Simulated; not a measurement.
# Gaps and forces of antifluorite-type Na2S, size series (336 atoms) up the ladder of functionals

Wanted: a ladder of functionals for antifluorite-type Na2S, size series (336 atoms) at one geometry.

Program: an electronic-structure code. Level of theory: Kohn-Sham DFT, PBE, PAW (set soft_2), plane waves. Results are calculated unless marked as measured.

**1. The structure**

The cell holds 336 atoms: 112 S and 224 Na. Its edges and angles: a = 13.080 Å, b = 13.080 Å, c = 45.780 Å, α = 90.0°, β = 90.0°, γ = 90.0°. It derives from Na2S (fluorite-type), repeated 2×2×7. Antifluorite-type Na2S (a = 6.54 Å), 2 x 2 x 7 conventional cells; every coordinate displaced by a Gaussian of 0.03 Å.

Limits known from the start: Sampling is at Γ alone, for a cell whose shortest periodic width is 13 Å.

**2. Plane-wave single point**

The first run fixes the reference, at a cutoff of 420 eV.

Contents of input.yaml:

```yaml
crystal:
  lattice:
    - [13.08, 0.0, 0.0]
    - [0.0, 13.08, 0.0]
    - [0.0, 0.0, 45.78]
  atoms:
    - { symbol: S, position: [0.00351, 0.00317, 0.99938] }
    - { symbol: Na, position: [0.12425, 0.12701, 0.03546] }
    - { symbol: Na, position: [0.37367, 0.3742, 0.10674] }
    - { symbol: S, position: [0.00116, 0.25339, 0.07145] }
    - { symbol: Na, position: [0.12636, 0.37021, 0.1076] }
    - { symbol: Na, position: [0.3769, 0.12525, 0.03581] }
    - { symbol: S, position: [0.25504, 0.99919, 0.07175] }
    - { symbol: Na, position: [0.3777, 0.12219, 0.10675] }
    - { symbol: Na, position: [0.12238, 0.37448, 0.03547] }
    - { symbol: S, position: [0.25219, 0.254, 0.00011] }
    - { symbol: Na, position: [0.37557, 0.37577, 0.03634] }
    - { symbol: Na, position: [0.12228, 0.12811, 0.10765] }
    - { symbol: S, position: [0.99884, 0.00173, 0.14195] }
    - { symbol: Na, position: [0.12418, 0.12691, 0.17823] }
    - { symbol: Na, position: [0.37613, 0.3764, 0.2493] }
    - { symbol: S, position: [0.99932, 0.25362, 0.21347] }
    - { symbol: Na, position: [0.12475, 0.37659, 0.24965] }
    - { symbol: Na, position: [0.37628, 0.12955, 0.17875] }
    - { symbol: S, position: [0.25024, 0.99854, 0.21417] }
    - { symbol: Na, position: [0.37606, 0.12019, 0.24981] }
    - { symbol: Na, position: [0.12438, 0.37326, 0.17697] }
    - { symbol: S, position: [0.25272, 0.25262, 0.14262] }
    - { symbol: Na, position: [0.37557, 0.37558, 0.17909] }
    - { symbol: Na, position: [0.12508, 0.12589, 0.25006] }
    - { symbol: S, position: [0.99813, 0.99801, 0.28578] }
    - { symbol: Na, position: [0.12137, 0.12591, 0.32185] }
    - { symbol: Na, position: [0.3756, 0.37467, 0.39242] }
    - { symbol: S, position: [0.99645, 0.25293, 0.35766] }
    - { symbol: Na, position: [0.1221, 0.3698, 0.3934] }
    - { symbol: Na, position: [0.37591, 0.12786, 0.32116] }
    - { symbol: S, position: [0.25034, 0.99893, 0.35644] }
    - { symbol: Na, position: [0.3725, 0.12375, 0.39337] }
    [... 298 atom lines left out ...]
    - { symbol: S, position: [0.75208, 0.50027, 0.92867] }
    - { symbol: Na, position: [0.87131, 0.62142, 0.96381] }
    - { symbol: Na, position: [0.62485, 0.87428, 0.8923] }
    - { symbol: S, position: [0.75284, 0.7501, 0.85747] }
    - { symbol: Na, position: [0.87812, 0.8763, 0.89315] }
    - { symbol: Na, position: [0.62322, 0.6223, 0.96394] }
kpoints:
  mp_grid: { grid: [1, 1, 1] }
hamiltonian:
  xc: pbe
scf:
  occupations: { method: fixed }
output:
  forces: true
  stress: true
  populations: true
  dos:
    method: { smearing: { sigma: 0.08 } }
    de: 0.1
    projected: { site_lists: { Na: [Na], S: [S] } }
  eigenvalues: true
  write_density: true
  write_potential: true
  volumetric_format: npy
```

Launch:

```bash
dft run input.yaml --threads 32 --pin off --max-ram 143360MiB --backend cuda --events-out ev --progress --plain --runs-dir out
```

Numbers of over 12 decimals in the logs are rounded to 6 here.

The log of the run:

```text
Engine: dft, aarch64-unknown-linux-gnu
Pseudopotentials: kind: paw
Pseudopotential: S, paw, valence charge 6, recommended cutoff 420 eV (normal), S.paw
Pseudopotential: Na, paw, valence charge 9, recommended cutoff 420 eV (normal), Na.paw
[... 5 lines on functional and potentials left out ...]
device memory: the entry about to start is reckoned to put 26.5 GiB on a device that reports 182.5 GiB free
GPU FFT provider: cuFFT
GPU libraries: cuBLAS 13.8.1, cuFFT 12.4.0, cuSOLVER 12.3.2
GPU matrix products: emulated (plane waves: as basis.precision tells), large ones in fixed point in workspaces of 1.00 GiB
Crystal: 336 atoms, lattice volume = 7832.335 Å³
Basis set: ecut = 420 eV, 152961 PW (Γ), exchange–correlation on 180×180×640 points (8 copies of the dense FFT grid, shifted against one another)
Bands: 1680, of which v1, the nominal top of the filled ones, is band 1344 counted from 1 (1343 counted from 0)
Symmetry: 1 space group operations
Space group: P1 (ITA 1), of the structure as read, at distance tolerance 2.0e-4 Å
k-points: 1
[... 5 lines on functional and potentials left out ...]
Initial density: superposition of atomic densities (neutral atoms: chi_scale 0, normalization atom), corrected by the library's trained network
Initial wavefunctions: pseudopotential atomic-orbital guess
GPU buffer pool allocated for 2592000 grid points (all kernels)
GPU transforms: local potential and band sums: pruned to the plane-wave sphere, on 90×90×320
Functional: x = pbe(κ = 0.804, μ = 0.219515), c = pbe(β = 0.066725)
SCF iter   1: F=—  HF=-434350.510980 eV  |F-HF|=—  |Δ(HF+E_count)|=         —  Δρ=7.85e-4  dr2=1.15e-1  ethr=1.77e-3  ⟨swp⟩=4.0  Hψ=4904  notcnv=0  defer=331
preconditioner: auto → Resta (q_TF=auto, 2.283 Å⁻¹)  ε∞=2.9  [insulator: Δε(μ)=2.431 eV  Ē_g=9.056 eV  n_scr=1572 (ndim 8)  ℏωp=12.6 eV  f_vac=0.118  ε∞_Penn≈2.9]
SCF iter   2: F=—  HF=-434350.342842 eV  |F-HF|=—  |Δ(HF+E_count)|=   1.68e-1  Δρ=2.83e-4  dr2=1.30e-2  ethr=4.28e-6  ⟨swp⟩=2.0  Hψ=3278  notcnv=0  defer=334
SCF iter   3: F=—  HF=-434350.350130 eV  |F-HF|=—  |Δ(HF+E_count)|=   7.29e-3  Δρ=1.17e-4  dr2=1.77e-3  ethr=4.84e-7  ⟨swp⟩=3.0  Hψ=2694  notcnv=0  defer=334
SCF iter   4: F=—  HF=-434350.341769 eV  |F-HF|=—  |Δ(HF+E_count)|=   8.36e-3  Δρ=5.00e-5  dr2=4.14e-4  ethr=6.57e-8  ⟨swp⟩=2.0  Hψ=1685  notcnv=0  defer=331
SCF iter   5: F=—  HF=-434350.354937 eV  |F-HF|=—  |Δ(HF+E_count)|=   1.32e-2  Δρ=1.10e-5  dr2=1.59e-5  ethr=1.54e-8  ⟨swp⟩=2.0  Hψ=1797  notcnv=0  defer=331
SCF iter   6: F=—  HF=-434350.355816 eV  |F-HF|=—  |Δ(HF+E_count)|=   8.78e-4  Δρ=3.15e-6  dr2=1.24e-6  ethr=5.91e-10  ⟨swp⟩=2.0  Hψ=2090  notcnv=0  defer=331
SCF iter   7: F=—  HF=-434350.355818 eV  |F-HF|=—  |Δ(HF+E_count)|=   2.40e-6  Δρ=1.27e-6  dr2=2.22e-7  ethr=4.62e-11  ⟨swp⟩=2.0  Hψ=2552  notcnv=0  defer=331
SCF iter   8: F=-434350.355818 eV  HF=-434350.355818 eV  |F-HF|=2.79e-9  |Δ(HF+E_count)|=   2.63e-7  Δρ=3.36e-7  dr2=1.04e-8  ethr=3.72e-12  ⟨swp⟩=20.0  Hψ=15036  notcnv=0
SCF 1 converged in 8 iterations: F = -434350.355818 eV  dr2 = 1.04e-8
  greatest PAW one-centre occupation: 0.999 electrons in one spin orbital (limit 2), on the Na atom at site 194 (counted from 0), in its partial waves of l = 0
SCF converged after 8 iterations
Free energy (F): -434350.355818 eV
Harris-Foulkes:  -434350.355818 eV  (|F-HF|=2.79e-9)
Internal energy: -434350.355818 eV  (E = F + TS)
E sigma→0 (E₀):  -434350.355818 eV
Fermi energy:    2.096064 eV
--- Per-component energies (eV) ---
  E_band       = -49587.860602
  E_kinetic    = 39159.467844
  E_local      = -316075.585429  (includes V_loc(G=0)·N_el)
  E_nonlocal   = 28975.641111
  E_hartree    = 114508.907890
  E_xc         = -19766.113931
  E_vxc        = -21217.785614  (∫ρ·V_xc dr)
  E_paw        = -126171.044072  (= ΣΔE_a)
  E_vpaw       = -9447.400119  (= ΣTr[D̂ρ^β])
  E_aug_tail   = -0.006196  (compensation charges beyond the density's cutoff)
  E_ewald      = -154981.623034
  E_smearing   = -0.000000  (= −TS)
  E_closure    = 0.000000  (closes the sum)
  Σ components = -434350.355818   (vs F -434350.355818, Δ=0.00e0)
--- Forces (eV/Å), atoms counted from 1 ---
[... 336 lines of forces left out ...]
  max |Σ_I F_I| component: 1.28e-5 eV/Å
--- Stress (GPa, compression-positive) ---
        0.441570      -0.005962       0.024516
       -0.005962       0.440874      -0.005441
        0.024516      -0.005441       0.411553
  P = ⅓ Tr σ = 0.4313 GPa (4.313 kbar)
--- Band table (eV) ---
[... left out ...]
--- Löwdin populations: 336 sites ---
  site symbol       q [e]
[... 336 lines, one an atom, left out ...]
  spilling = 0.003697 (of n_electrons = 2688.000000)
```

It took 7 s on 1 × NVIDIA GB200 with 32 threads of Arm Neoverse V2, shared host; peak memory 3.1 GiB.

The column dr2 measures how far the density is from self-consistency, as an energy; F and HF (Harris–Foulkes) agree once it is small.

That memory is the host's; the program planned up to 26.5 GiB on the GPU. Forces of this run were stored rounded, and per-atom blocks of the log weren't kept.

Read from the output:

| Item | Value |
| --- | --- |
| free energy | -434350.3558 eV |
| free energy per atom | -1292.7094 eV/atom |
| SCF cycles | 8 |
| pressure | 0.4313 GPa |
| r.m.s. force component | 0.1021 eV/Å |
| longest force | 0.5233 eV/Å |
| Fermi energy | 2.096 eV |
| gap (highest filled to lowest empty level) | 2.419 eV |
| spilling of the projection | 0.003697 |

Length of the force by element:

| element | coordination | atoms | mean length of the force (eV/Å) | spread | least | most |
| --- | --- | --- | --- | --- | --- | --- |
| Na | all | 224 | 0.135 | 0.0601 | 0.0265 | 0.437 |
| S | all | 112 | 0.207 | 0.0842 | 0.0608 | 0.523 |

Löwdin charges by element (they lack the spilled electrons, 0.030 e an atom on average):

| element | coordination | atoms | mean charge (e) | spread | least | most |
| --- | --- | --- | --- | --- | --- | --- |
| Na | all | 224 | 0.635 | 9.0e-4 | 0.632 | 0.637 |
| S | all | 112 | -1.18 | 0.0021 | -1.19 | -1.18 |

Density of states as counts of states in windows of 1 eV (from the Fermi level), total and some projections:

| from (eV) | to (eV) | total | S p | Na s | S s |
| --- | --- | --- | --- | --- | --- |
| -18 | -11 | 0.0 | 0.0 | 0.0 | 0.0 |
| -11 | -10 | 49.8 | 0.0 | 8.3 | 41.4 |
| -10 | -9 | 174.2 | 0.0 | 15.2 | 158.0 |
| -9 | -2 | 0.0 | 0.0 | 0.0 | 0.0 |
| -2 | -1 | 211.5 | 163.1 | 43.6 | 2.6 |
| -1 | 0 | 449.1 | 424.7 | 15.0 | 0.9 |
| 0 | 1 | 11.5 | 11.2 | 0.0 | 0.0 |
| 1 | 2 | 0.0 | 0.0 | 0.0 | 0.0 |
| 2 | 3 | 6.0 | 0.3 | 4.1 | 1.6 |
| 3 | 4 | 26.0 | 2.2 | 6.8 | 1.9 |
| 4 | 5 | 127.9 | 13.9 | 56.0 | 9.7 |

The curve was stored every 0.10 eV, coarse against its broadening of 0.08 eV, so these counts are rough.

With fixed occupations the program's Fermi level is the highest filled level; weight inside the gap is the broadening of levels at its edges.

Between -26 and -18 eV lie 1344 more states.

The stored curve holds about 2240 of the 2688 electrons; the rest, give or take the few that broadening carries across the Fermi level, lie in deeper levels below its range.

Not all projections were asked for or kept, so they needn't add up to the total.

The levels nearest the highest filled one (over half full), pooled over k-points and spins:

| level less the highest filled one (eV) | occupation |
| --- | --- |
| -0.0747 | 2 |
| -0.056 | 2 |
| -0.0524 | 2 |
| -0.0249 | 2 |
| -0.0049 | 2 |
| 0 | 2 |
| 2.42 | 0 |
| 2.65 | 0 |
| 2.67 | 0 |
| 3.19 | 0 |
| 3.20 | 0 |
| 3.75 | 0 |

Mean Löwdin charges: Na +0.64, S -1.18 e (they miss 0.37 % of the electrons, so they add up to more than the cell's charge). The largest share in the top eV of filled states is S p (96 % of the projected weight), and in the lowest eV of empty states Na s (66 % of the projected weight).

**3. Structure statistics**

These statistics describe the geometry on which the runs were made.

Density 1.85 g/cm³, 23.31 Å³ an atom.

g(r), total and by pair (bins of 0.1 Å):

| r (Å) | total | Na-Na | Na-S | S-S |
| --- | --- | --- | --- | --- |
| 2.65 | 0.02 | 0.00 | 0.03 | 0.00 |
| 2.75 | 2.78 | 0.00 | 6.25 | 0.00 |
| 2.85 | 8.92 | 0.00 | 20.10 | 0.00 |
| 2.95 | 0.62 | 0.00 | 1.39 | 0.00 |
| 3.05 | 0.00 | 0.00 | 0.00 | 0.00 |
| 3.15 | 0.38 | 0.86 | 0.00 | 0.00 |
| 3.25 | 4.82 | 10.90 | 0.00 | 0.00 |
| 3.35 | 1.73 | 3.90 | 0.00 | 0.00 |
| 3.45 | 0.00 | 0.00 | 0.00 | 0.00 |
| 3.55 | 0.00 | 0.00 | 0.00 | 0.00 |
| 3.65 | 0.00 | 0.00 | 0.00 | 0.00 |
| 3.75 | 0.00 | 0.00 | 0.00 | 0.00 |
| 3.85 | 0.00 | 0.00 | 0.00 | 0.00 |
| 3.95 | 0.00 | 0.00 | 0.00 | 0.00 |
| 4.05 | 0.00 | 0.00 | 0.00 | 0.00 |
| 4.15 | 0.00 | 0.00 | 0.00 | 0.00 |
| 4.25 | 0.00 | 0.00 | 0.00 | 0.00 |
| 4.35 | 0.00 | 0.00 | 0.00 | 0.00 |
| 4.45 | 0.03 | 0.07 | 0.00 | 0.00 |
| 4.55 | 2.83 | 4.25 | 0.00 | 8.43 |
| 4.65 | 7.17 | 10.70 | 0.00 | 21.70 |
| 4.75 | 0.38 | 0.58 | 0.00 | 1.11 |
| 4.85 | 0.00 | 0.00 | 0.00 | 0.00 |
| 4.95 | 0.00 | 0.00 | 0.00 | 0.00 |
| 5.05 | 0.00 | 0.00 | 0.00 | 0.00 |
| 5.15 | 0.00 | 0.00 | 0.00 | 0.00 |
| 5.25 | 0.01 | 0.00 | 0.03 | 0.00 |
| 5.35 | 3.02 | 0.00 | 6.80 | 0.00 |
| 5.45 | 6.76 | 0.00 | 15.20 | 0.00 |
| 5.55 | 0.55 | 0.57 | 0.67 | 0.00 |
| 5.65 | 2.21 | 4.96 | 0.00 | 0.00 |
| 5.75 | 0.62 | 1.39 | 0.00 | 0.00 |
| 5.85 | 0.01 | 0.01 | 0.00 | 0.00 |
| 5.95 | 0.00 | 0.00 | 0.00 | 0.00 |
| 6.05 | 0.00 | 0.00 | 0.00 | 0.00 |
| 6.15 | 0.00 | 0.00 | 0.00 | 0.00 |
| 6.25 | 0.00 | 0.00 | 0.00 | 0.00 |
| 6.35 | 0.00 | 0.00 | 0.00 | 0.00 |
| 6.45 | 0.46 | 0.72 | 0.00 | 1.26 |
| 6.55 | 1.93 | 2.85 | 0.00 | 5.98 |
| 6.65 | 0.21 | 0.33 | 0.00 | 0.57 |
| 6.75 | 0.00 | 0.00 | 0.00 | 0.00 |
| 6.85 | 0.00 | 0.00 | 0.00 | 0.00 |
| 6.95 | 0.01 | 0.00 | 0.02 | 0.00 |

Bonds by pair of elements; cutoffs follow the first minimum of g(r), held within bounds set by covalent radii, and pairs that aren't listed don't count as bonded:

| pair A-B | cutoff (Å) | bonds | mean length (Å) | spread (Å) | shortest (Å) | B about A | A about B |
| --- | --- | --- | --- | --- | --- | --- | --- |
| Na-S | 3.33 | 896 | 2.83 | 0.041 | 2.68 | 4 | 8 |

How many atoms have how many bonded neighbours:

| element | mean | 4 | 8 |
| --- | --- | --- | --- |
| Na | 4 | 224 | 0 |
| S | 8 | 0 | 112 |

Bond angles (no mean is given where the spread exceeds 20°):

| angle | count | mean (°) | spread (°) |
| --- | --- | --- | --- |
| Na-S-Na | 3136 | - | - |
| S-Na-S | 1344 | 110 | 1.3 |

First main peaks of g(r), for some of the pairs, lie near 3.27 Å (Na-Na), 2.83 Å (Na-S) and 4.62 Å (S-S). With the cutoffs above, all Na atoms have 4 and all S atoms have 8 bonded neighbours.

A closer look about S307, which bears the longest force: 10 atoms, nearest first, numbered in the order of the input, with positions taken from that point.

| atom | x | y | z | distance (Å) | bonds | Löwdin charge (e) | Fx | Fy | Fz (eV/Å) |
| --- | --- | --- | --- | --- | --- | --- | --- | --- | --- |
| S307 | 0.00 | 0.00 | 0.00 | 0.00 | 8 | -1.18 | -0.113 | -0.443 | 0.255 |
| Na302 | -1.66 | 1.58 | -1.49 | 2.74 | 4 | 0.64 | 0.045 | -0.036 | -0.260 |
| Na306 | 1.62 | 1.57 | -1.58 | 2.75 | 4 | 0.64 | 0.032 | 0.051 | 0.005 |
| Na308 | 1.60 | 1.51 | 1.70 | 2.78 | 4 | 0.63 | -0.012 | 0.132 | 0.031 |
| Na312 | -1.65 | 1.49 | 1.69 | 2.79 | 4 | 0.64 | 0.013 | 0.115 | 0.114 |
| Na227 | 1.64 | -1.71 | -1.54 | 2.83 | 4 | 0.64 | -0.023 | -0.018 | -0.018 |
| Na225 | -1.67 | -1.73 | -1.55 | 2.87 | 4 | 0.63 | 0.084 | 0.069 | -0.021 |
| Na219 | 1.63 | -1.71 | 1.72 | 2.92 | 4 | 0.64 | -0.042 | -0.041 | -0.031 |
| Na221 | -1.65 | -1.74 | 1.70 | 2.94 | 4 | 0.64 | 0.076 | 0.083 | 0.065 |
| S310 | 0.02 | 3.16 | -3.21 | 4.51 | 8 | -1.18 | -0.206 | 0.077 | 0.023 |

The column of bonds counts only the pairs Na-S within 3.33 Å; other neighbours, such as metal atoms beside each other in a compound, aren't counted, and periodic images can show an atom twice.

[end of part 1 of 2]

[Logs are printed without paths, hosts, clocks, repeated set-up lines and the standing remarks that a program may print on its own settings, such as how far it seeks lower states.]

[Hosts, paths, dates, database ids (printed as entryN), source tags and the programs' standing remarks are cut or masked in the printed files.]
